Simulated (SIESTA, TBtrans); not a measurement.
**Green-function transport: 1,3-propanedithiolate between adatoms on two Ag(111) faces, 3 x 3 cell**

A study of how the conductance of 1,3-propanedithiolate between adatoms on two Ag(111) faces, 3 x 3 cell changes with the level of theory. The current runs along the third cell vector; the first and last atoms are layers of the leads.

Method: PBE, numerical atomic orbitals (DZP), PseudoDojo norm-conserving files converted to PSML; other levels are named step by step, in the first sound run; inputs show where later runs differ, in SIESTA 5.4.2 and TBtrans 5.4.2.

Most raw output is cut from this account.

## Step 1: Set-up

The cell holds 85 atoms: 74 Ag, 2 S, 6 H and 3 C. Its edges and angles: a = 8.803 Å, b = 8.803 Å, c = 28.817 Å, α = 90.0°, β = 90.0°, γ = 60.0°. Regions: left electrode layer, 27 atoms (27 Ag); scattering region, 31 atoms (20 Ag, 2 S, 6 H and 3 C); right electrode layer, 27 atoms (27 Ag). The structure's axis is c.

## Step 2: The electrode

The half-infinite leads enter through self-energies, which come from the Hamiltonian of one bulk principal layer. This run also gives the lead's Fermi level, to which the junction is matched.

The input, ELEC.fdf:

```
SystemLabel ELEC
NumberOfAtoms 27
NumberOfSpecies 4
%block ChemicalSpeciesLabel
  1 47 Ag
  2 16 S
  3 1 H
  4 6 C
%endblock ChemicalSpeciesLabel
LatticeConstant 1.0 Ang
%block LatticeVectors
  8.803479 0.000000 0.000000
  4.401740 7.624037 0.000000
  0.000000 0.000000 7.188011
%endblock LatticeVectors
AtomicCoordinatesFormat Ang
%block AtomicCoordinatesAndAtomicSpecies
  0.000000 0.000000 1.198002 1
  1.467247 2.541346 1.198002 1
  2.934493 5.082691 1.198002 1
  2.934493 0.000000 1.198002 1
  4.401740 2.541346 1.198002 1
  5.868986 5.082691 1.198002 1
  5.868986 0.000000 1.198002 1
  7.336233 2.541346 1.198002 1
  8.803479 5.082691 1.198002 1
  1.467247 0.847115 3.594005 1
  2.934493 3.388461 3.594005 1
  4.401740 5.929806 3.594005 1
  4.401740 0.847115 3.594005 1
  5.868986 3.388461 3.594005 1
  7.336233 5.929806 3.594005 1
  7.336233 0.847115 3.594005 1
  8.803479 3.388461 3.594005 1
  10.270726 5.929806 3.594005 1
  2.934493 1.694230 5.990009 1
  4.401740 4.235576 5.990009 1
  5.868986 6.776922 5.990009 1
  5.868986 1.694230 5.990009 1
  7.336233 4.235576 5.990009 1
  8.803479 6.776922 5.990009 1
  8.803479 1.694230 5.990009 1
  10.270726 4.235576 5.990009 1
  11.737973 6.776922 5.990009 1
%endblock AtomicCoordinatesAndAtomicSpecies
XC.Functional GGA
XC.Authors PBE
PAO.BasisSize DZP
PAO.EnergyShift 0.01 Ry
PAO.SplitNorm 0.15
Mesh.Cutoff 300 Ry
ElectronicTemperature 300 K
Spin non-polarized
MaxSCFIterations 200
SCF.MustConverge true
SCF.DM.Tolerance 0.0001
SCF.H.Tolerance 0.001 eV
SCF.Mixer.Method Pulay
SCF.Mixer.Weight 0.05
SCF.Mixer.History 10
WriteMullikenPop 1
%block kgrid.MonkhorstPack
  4 0 0 0.0
  0 4 0 0.0
  0 0 14 0.0
%endblock kgrid.MonkhorstPack
Diag.ParallelOverK true
TS.HS.Save true
TS.DE.Save true
```

Run with:

```console
OMP_NUM_THREADS=1 mpirun -n 8 siesta ELEC.fdf > dzp.lead.out
```

Elapsed: 2.3 min, on 8 MPI ranks of Arm Neoverse V2, shared host; peak memory 2.1 GiB.

This step gave:

| Item | Value |
| --- | --- |
| free energy | -113862.7118 eV |
| Fermi energy | -2.141 eV |
| orbitals | 513 |
| largest coupling past the next principal layer | 0 eV |

SIESTA lists orbital radii in bohr. The longest on the lead's atoms, 6.90 bohr, is 3.65 Å, so two such orbitals overlap up to 7.30 Å; the nearest atoms of layers two apart are 9.73 Å apart. The projectors of the pseudopotentials let the Hamiltonian reach a little farther than the overlap.

The open system couples each principal layer to its neighbours alone. The stored Hamiltonian has no element past the next layer.

## Step 3: Self-consistent junction, 0 V, case PBE, DZP

This step: PBE, numerical atomic orbitals (DZP), PseudoDojo norm-conserving files converted to PSML; periodic run of the junction (SIESTA 5.4.2).

The junction runs as a periodic cell, and its Hamiltonian is saved for the transmission.

The input, DEV.fdf:

```
SystemLabel DEV
NumberOfAtoms 85
NumberOfSpecies 4
%block ChemicalSpeciesLabel
  1 47 Ag
  2 16 S
  3 1 H
  4 6 C
%endblock ChemicalSpeciesLabel
LatticeConstant 1.0 Ang
%block LatticeVectors
  8.803479 0.000000 0.000000
  4.401740 7.624037 0.000000
  0.000000 0.000000 28.817271
%endblock LatticeVectors
AtomicCoordinatesFormat Ang
%block AtomicCoordinatesAndAtomicSpecies
  0.000000 0.000000 1.198002 1
  1.467247 2.541346 1.198002 1
  2.934493 5.082691 1.198002 1
  2.934493 0.000000 1.198002 1
  4.401740 2.541346 1.198002 1
  5.868986 5.082691 1.198002 1
  5.868986 0.000000 1.198002 1
  7.336233 2.541346 1.198002 1
  8.803479 5.082691 1.198002 1
  1.467247 0.847115 3.594005 1
  2.934493 3.388461 3.594005 1
  4.401740 5.929806 3.594005 1
  4.401740 0.847115 3.594005 1
  5.868986 3.388461 3.594005 1
  7.336233 5.929806 3.594005 1
  7.336233 0.847115 3.594005 1
  8.803479 3.388461 3.594005 1
  10.270726 5.929806 3.594005 1
  2.934493 1.694230 5.990009 1
  4.401740 4.235576 5.990009 1
  5.868986 6.776922 5.990009 1
  5.868986 1.694230 5.990009 1
  7.336233 4.235576 5.990009 1
  8.803479 6.776922 5.990009 1
  8.803479 1.694230 5.990009 1
  10.270726 4.235576 5.990009 1
  11.737973 6.776922 5.990009 1
  4.401740 2.541346 8.146412 1
  6.224084 1.361612 9.260272 2
  7.223908 2.965816 10.735608 3
  8.107869 1.430474 10.739378 3
  7.108767 1.877422 10.759570 4
  5.348958 1.889107 12.012622 3
  6.352147 1.443295 12.012627 4
  6.231212 0.352153 12.012634 3
  7.108759 1.877441 13.265683 4
  8.107869 1.430513 13.285877 3
  7.223880 2.965837 13.289640 3
  6.224086 1.361623 14.764983 2
  4.401740 2.541346 15.878851 1
  1.467247 0.847115 18.035255 1
  2.934493 3.388461 18.035255 1
  4.401740 5.929806 18.035255 1
  4.401740 0.847115 18.035255 1
  5.868986 3.388461 18.035255 1
  7.336233 5.929806 18.035255 1
  7.336233 0.847115 18.035255 1
  8.803479 3.388461 18.035255 1
  10.270726 5.929806 18.035255 1
  2.934493 1.694230 20.431258 1
  4.401740 4.235576 20.431258 1
  5.868986 6.776922 20.431258 1
  5.868986 1.694230 20.431258 1
  7.336233 4.235576 20.431258 1
  8.803479 6.776922 20.431258 1
  8.803479 1.694230 20.431258 1
  10.270726 4.235576 20.431258 1
  11.737973 6.776922 20.431258 1
  0.000000 0.000000 22.827262 1
  1.467247 2.541346 22.827262 1
  2.934493 5.082691 22.827262 1
  2.934493 0.000000 22.827262 1
  4.401740 2.541346 22.827262 1
  5.868986 5.082691 22.827262 1
  5.868986 0.000000 22.827262 1
  7.336233 2.541346 22.827262 1
  8.803479 5.082691 22.827262 1
  1.467247 0.847115 25.223266 1
  2.934493 3.388461 25.223266 1
  4.401740 5.929806 25.223266 1
  4.401740 0.847115 25.223266 1
  5.868986 3.388461 25.223266 1
  7.336233 5.929806 25.223266 1
  7.336233 0.847115 25.223266 1
  8.803479 3.388461 25.223266 1
  10.270726 5.929806 25.223266 1
  2.934493 1.694230 27.619269 1
  4.401740 4.235576 27.619269 1
  5.868986 6.776922 27.619269 1
  5.868986 1.694230 27.619269 1
  7.336233 4.235576 27.619269 1
  8.803479 6.776922 27.619269 1
  8.803479 1.694230 27.619269 1
  10.270726 4.235576 27.619269 1
  11.737973 6.776922 27.619269 1
%endblock AtomicCoordinatesAndAtomicSpecies
XC.Functional GGA
XC.Authors PBE
PAO.BasisSize DZP
PAO.EnergyShift 0.01 Ry
PAO.SplitNorm 0.15
Mesh.Cutoff 300 Ry
ElectronicTemperature 300 K
Spin non-polarized
MaxSCFIterations 200
SCF.MustConverge true
SCF.DM.Tolerance 0.0001
SCF.H.Tolerance 0.001 eV
SCF.Mixer.Method Pulay
SCF.Mixer.Weight 0.05
SCF.Mixer.History 10
WriteMullikenPop 1
%block kgrid.MonkhorstPack
  4 0 0 0.0
  0 4 0 0.0
  0 0 2 0.0
%endblock kgrid.MonkhorstPack
%block TS.Elecs
  Left
  Right
%endblock TS.Elecs
%block TS.Elec.Left
  HS ELEC.TSHS
  chemical-potential Left
  semi-inf-direction -A3
  electrode-position 1
  bulk false
  Eta 0.0001 eV
  Out-of-core true
  tbt.Out-of-core false
%endblock TS.Elec.Left
%block TS.Elec.Right
  HS ELEC.TSHS
  chemical-potential Right
  semi-inf-direction +A3
  electrode-position end -1
  bulk false
  Eta 0.0001 eV
  Out-of-core true
  tbt.Out-of-core false
%endblock TS.Elec.Right
%block TS.ChemPots
  Left
  Right
%endblock TS.ChemPots
%block TS.ChemPot.Left
  mu V/2
  contour.eq
    begin
      C-Left
      T-Left
    end
%endblock TS.ChemPot.Left
%block TS.Contour.C-Left
  part circle
  from -110.0 eV + V/2 to -10 kT + V/2
  points 40
  method g-legendre
%endblock TS.Contour.C-Left
%block TS.Contour.T-Left
  part tail
  from prev to inf
  points 10
  method g-fermi
%endblock TS.Contour.T-Left
%block TS.ChemPot.Right
  mu -V/2
  contour.eq
    begin
      C-Right
      T-Right
    end
%endblock TS.ChemPot.Right
%block TS.Contour.C-Right
  part circle
  from -110.0 eV - V/2 to -10 kT - V/2
  points 40
  method g-legendre
%endblock TS.Contour.C-Right
%block TS.Contour.T-Right
  part tail
  from prev to inf
  points 10
  method g-fermi
%endblock TS.Contour.T-Right
TS.Elecs.Neglect.Principal true
TS.Contours.Eq.Pole 2.5 eV
%block TS.Contours.nEq
  neq
%endblock TS.Contours.nEq
%block TS.Contour.nEq.neq
  part line
  from -|V|/2 - 5 kT to |V|/2 + 5 kT
  delta 0.02 eV
  method mid-rule
%endblock TS.Contour.nEq.neq
SaveElectrostaticPotential true
DM.UseSaveDM true
SolutionMethod diagon
TS.HS.Save true
```

Run with:

```console
OMP_NUM_THREADS=1 mpirun -n 8 siesta DEV.fdf > dzp.scf0.out
```

Elapsed: 19 min, on 8 MPI ranks; peak memory 2.6 GiB.

This step gave:

```
free energy  : -313243.4712 eV
Fermi energy : -2.812 eV
orbitals     : 1501
```

This run is periodic; the leads' self-energies come in only at the next step. The largest force on an atom between the electrode layers is 1.3 eV/Å, so this geometry lies well off its minimum at this level.

## Step 4: Transmission at zero bias, case PBE, DZP

This step: PBE, numerical atomic orbitals (DZP), PseudoDojo norm-conserving files converted to PSML; Hamiltonian of the periodic cell between leads' self-energies (TBtrans 5.4.2).

With the Hamiltonian fixed, the transmission follows on an energy grid along the real axis; no further self-consistency is needed.

The input, TBT.fdf:

```
TS.Voltage 0 eV
TBT.HS DEV.TSHS
%block TBT.k
  4 0 0 0.0
  0 4 0 0.0
  0 0 1 0.0
%endblock TBT.k
%block TBT.Contour.line
  from -1.02 eV to 1.02 eV
  delta 0.04 eV
  method mid-rule
%endblock TBT.Contour.line
TBT.T.Bulk true
TBT.DOS.Gf true
TBT.T.Eig 3
TBT.Elecs.Eta 0.0001 eV
%include DEV.fdf
```

Run with:

```console
OMP_NUM_THREADS=1 mpirun -n 8 tbtrans TBT.fdf > dzp.tbt0.out
```

The job ended after 14 min (8 MPI ranks; peak memory 1.4 GiB).

Numbers from this step:

| Quantity | Value |
| --- | --- |
| transmission at the Fermi level | 0.09724 |
| open channels of the lead | 7.685 |
| conductance | 0.09644 G₀ |
| thermopower | 25.62 μV/K |

One spin. Table of transmission by energy, zero at the Fermi level:

energy (eV), transmission and a bar:
```
   -1.000       0.70 ####################
   -0.920       0.78 #######################
   -0.800       1.02 ##############################
   -0.720       0.97 ############################
   -0.600       0.94 ###########################
   -0.520       1.00 #############################
   -0.440       0.86 #########################
   -0.320       0.41 ############
   -0.240       0.24 #######
   -0.160       0.15 ####
   -0.040       0.11 ###
    0.000       0.10 ###
    0.040       0.08 ##
    0.160       0.05 #
    0.240       0.04 #
    0.320       0.06 ##
    0.440       0.05 #
    0.520       0.03 #
    0.600       0.02 
    0.720       0.02 
    0.800       0.02 
    0.920       0.01 
    1.000       0.01
```

At the mean Fermi level; k in fractions of b1, b2. Transmission by k:

```tsv
k1	k2	weight	t
-0.25	1.00e-17	0.125	0.07854
0	0	0.0625	0.4612
0.5	-2.00e-17	0.0625	0.0629
-0.25	0.25	0.125	0.0712
0	0.25	0.125	0.0825
0.25	0.25	0.125	0.07937
0.5	0.25	0.125	0.06655
-0.25	0.5	0.125	0.07189
0	0.5	0.0625	0.06732
0.5	0.5	0.0625	0.06423
```

One spin. Open channels of the lead against energy, zero at the Fermi level:

```tsv
energy (eV)	open channels of the lead
-1.000	5.69
-0.960	5.69
-0.880	5.69
-0.840	5.69
-0.800	5.69
-0.720	5.69
-0.680	5.69
-0.640	5.69
-0.560	5.69
-0.520	6.06
-0.440	6.81
-0.400	6.81
-0.360	7.56
-0.280	7.56
-0.240	7.68
-0.200	7.68
-0.120	7.69
-0.080	7.69
-0.040	7.69
0.000	7.69
0.040	7.69
0.080	7.69
0.120	7.69
0.200	7.69
0.240	7.69
0.280	7.31
0.360	7.31
0.400	7.31
0.440	7.31
0.520	7.31
0.560	7.31
0.640	7.31
0.680	7.31
0.720	7.31
0.800	7.31
0.840	7.31
0.880	7.31
0.960	7.31
1.000	7.31
```

The eigenchannel transmission by energy, zero at the Fermi level:

```tsv
energy (eV)	channel 1	channel 2	channel 3
-1.000	0.667	0.0291	2.8e-4
-0.920	0.734	0.0446	2.7e-4
-0.800	0.985	0.0374	2.6e-4
-0.720	0.945	0.0241	2.4e-4
-0.600	0.926	0.0118	2.2e-4
-0.520	0.990	0.00788	2.1e-4
-0.440	0.857	0.00571	2.0e-4
-0.320	0.410	0.00376	2.0e-4
-0.240	0.232	0.00293	1.9e-4
-0.160	0.149	0.00219	1.8e-4
-0.040	0.110	0.00156	1.6e-4
0.000	0.0957	0.00142	1.5e-4
0.040	0.0805	0.00130	1.5e-4
0.160	0.0486	0.00101	1.4e-4
0.240	0.0369	8.7e-4	1.3e-4
0.320	0.0634	5.7e-4	1.0e-4
0.440	0.0476	4.7e-4	8.8e-5
0.520	0.0303	4.3e-4	8.8e-5
0.600	0.0223	4.0e-4	8.9e-5
0.720	0.0167	3.6e-4	9.0e-5
0.800	0.0147	3.4e-4	9.0e-5
0.920	0.0129	3.2e-4	8.8e-5
1.000	0.0124	3.0e-4	8.6e-5
```

The conductance is 0.0964 G0. The largest eigenchannels at the Fermi level pass 0.096 and 0.0014 (means over the transverse mesh). The thermopower is positive, since T(E) falls through the Fermi level. By hand: With G0 = 2e²/h = 77.48 µS, G = 0.0964 × 77.48 µS = 7.47 µS, a resistance of 134 kΩ a cell. Mott's formula S = −(π²k²T/3e) d ln T/dE has the factor 7.33 µV/K × eV at 300 K; T(−0.05 eV) = 0.1138 and T(+0.05 eV) = 0.07861 give a slope of -3.70 per eV and S ≈ 27.1 µV/K, against 25.6 from the full integral.

## Step 5: The junction at zero bias, case basis SZP

This step: PBE, numerical atomic orbitals (SZP), PseudoDojo norm-conserving files converted to PSML; periodic run of the junction (SIESTA 5.4.2).

Changed here: basis SZP. A smaller basis is cheaper as a rule and a larger one more complete; the conductance shows what that is worth. The electrode was run again at this level first.

Changes to DEV.fdf since step 3:

```diff
@@ -105,3 +105,3 @@
 XC.Authors PBE
-PAO.BasisSize DZP
+PAO.BasisSize SZP
 PAO.EnergyShift 0.01 Ry
```

Run with:

```console
OMP_NUM_THREADS=1 mpirun -n 8 siesta DEV.fdf > szp.scf0.out
```

Elapsed: 9.1 min, on 8 MPI ranks; peak memory 2.2 GiB.

This step gave:

- free energy: -313218.9057 eV
- Fermi energy: -2.845 eV
- orbitals: 1031

The largest force on an atom between the electrode layers is 2.3 eV/Å, so this geometry lies well off its minimum at this level.

## Step 6: T(E) at 0 V, case basis SZP

This step: PBE, numerical atomic orbitals (SZP), PseudoDojo norm-conserving files converted to PSML; Hamiltonian of the periodic cell between leads' self-energies (TBtrans 5.4.2).

TBT.fdf is that of step 4.

Run with:

```console
OMP_NUM_THREADS=1 mpirun -n 8 tbtrans TBT.fdf > szp.tbt0.out
```

Elapsed: 4.6 min, on 8 MPI ranks; peak memory 0.87 GiB.

This step gave:

| Quantity | Value |
| --- | --- |
| transmission at the Fermi level | 0.07721 |
| conductance | 0.07520 G₀ |
| thermopower | 17.98 μV/K |

One spin. Transmission against energy, zero at the Fermi level:

energy (eV), transmission and a bar:
```
   -1.000       0.61 ##################
   -0.920       0.70 #####################
   -0.880       0.78 #######################
   -0.800       0.98 #############################
   -0.760       1.01 ##############################
   -0.720       0.99 #############################
   -0.640       0.95 ############################
   -0.600       0.96 ############################
   -0.520       0.99 #############################
   -0.440       0.78 #######################
   -0.360       0.45 #############
   -0.320       0.34 ##########
   -0.240       0.19 #####
   -0.160       0.12 ###
   -0.120       0.10 ###
   -0.040       0.08 ##
    0.000       0.08 ##
    0.040       0.07 ##
    0.120       0.05 #
    0.160       0.04 #
    0.240       0.03 #
    0.320       0.03 #
    0.360       0.05 #
    0.440       0.05 #
    0.520       0.03 #
    0.600       0.02 
    0.640       0.02 
    0.720       0.01 
    0.800       0.01 
    0.880       0.01 
    0.920       0.01 
    1.000       0.01
```

The conductance is 0.0752 G0, 22 % under that of the case PBE, DZP. The largest eigenchannels at the Fermi level pass 0.076 and 0.0011 (means over the transverse mesh). The thermopower is positive, since T(E) falls through the Fermi level. By hand: Mott's formula S = −(π²k²T/3e) d ln T/dE has the factor 7.33 µV/K × eV at 300 K; T(−0.05 eV) = 0.08230 and T(+0.05 eV) = 0.06600 give a slope of -2.21 per eV and S ≈ 16.2 µV/K, against 18.0 from the full integral.

## Step 7: The ladder of levels

This step: transmission of one junction over levels of basis, functional and code, with cost (SIESTA post-processed).

The levels are set side by side. They share one geometry, unless a row names other leads, so they differ by the settings that each row names.

Times from shared hosts. Ladder, by row:

```tsv
level	program	T at E_F, sum over listed spins	conductance (G0)	r.m.s. of T(E) from the first row	core-minutes, all zero-bias steps
PBE, DZP	TBtrans	0.09724	0.09644	0	284.6
basis SZP	TBtrans	0.07721	0.0752	0.0411	115
```

1e-10 stands for smaller values and for energies where a level's lead has no channel. The transmission by energy, zero at the Fermi level:

```tsv
energy (eV)	PBE, DZP	basis SZP
-1.000	0.697	0.611
-0.920	0.779	0.697
-0.880	0.865	0.778
-0.800	1.02	0.985
-0.720	0.969	0.991
-0.640	0.922	0.950
-0.600	0.938	0.964
-0.520	0.998	0.991
-0.440	0.863	0.779
-0.360	0.544	0.453
-0.320	0.414	0.335
-0.240	0.236	0.191
-0.160	0.152	0.116
-0.120	0.132	0.0967
-0.040	0.111	0.0812
0.000	0.0972	0.0772
0.040	0.0820	0.0686
0.120	0.0579	0.0487
0.160	0.0498	0.0415
0.240	0.0379	0.0321
0.320	0.0641	0.0306
0.360	0.0742	0.0493
0.440	0.0482	0.0475
0.520	0.0308	0.0286
0.600	0.0228	0.0202
0.640	0.0204	0.0178
0.720	0.0171	0.0148
0.800	0.0151	0.0131
0.880	0.0138	0.0120
0.920	0.0133	0.0116
1.000	0.0128	0.0112
```

## Step 8: Results

- conductance, PBE, DZP: 0.0964 G₀
- conductance, basis SZP: 0.0752 G₀

The conductance is 0.0964 G0 by PBE, DZP and spans 0.0752 (basis SZP) to 0.0964 G0 (PBE, DZP) over the 2 levels of the ladder counted here; side tests aren't counted. So the choice matters moderately. Among rungs that give a conductance the cost spans 115 to 285 core-minutes on shared hosts, where costs within about 30 % count as alike and the number of cycles enters too; no other level comes within 10 % of the conductance by PBE, DZP. The geometry stands as built, unrelaxed; at zero bias the first case bears forces up to 1.3 eV/Å on atoms away from the electrode layers. Semilocal functionals misplace molecular levels, as a rule towards the Fermi level. The lower face lies in the electrode layer itself, so the junction's own Hamiltonian is kept there and the leads enter by their self-energies alone. The transverse mesh and the energy step were not refined, so the conductance is not shown to be converged. Of the session's 7 records, 1 is not shown: repeated electrode runs and relaxations, cycles of the same form as earlier ones, some side tests of settings, or summaries that rest on unsound runs.

[Logs are printed without paths, hosts, clocks, repeated set-up lines and the standing remarks that a program may print on its own settings, such as how far it seeks lower states.]

[Hosts, paths, dates, database ids (printed as entryN), source tags and the programs' standing remarks are cut or masked in the printed files.]
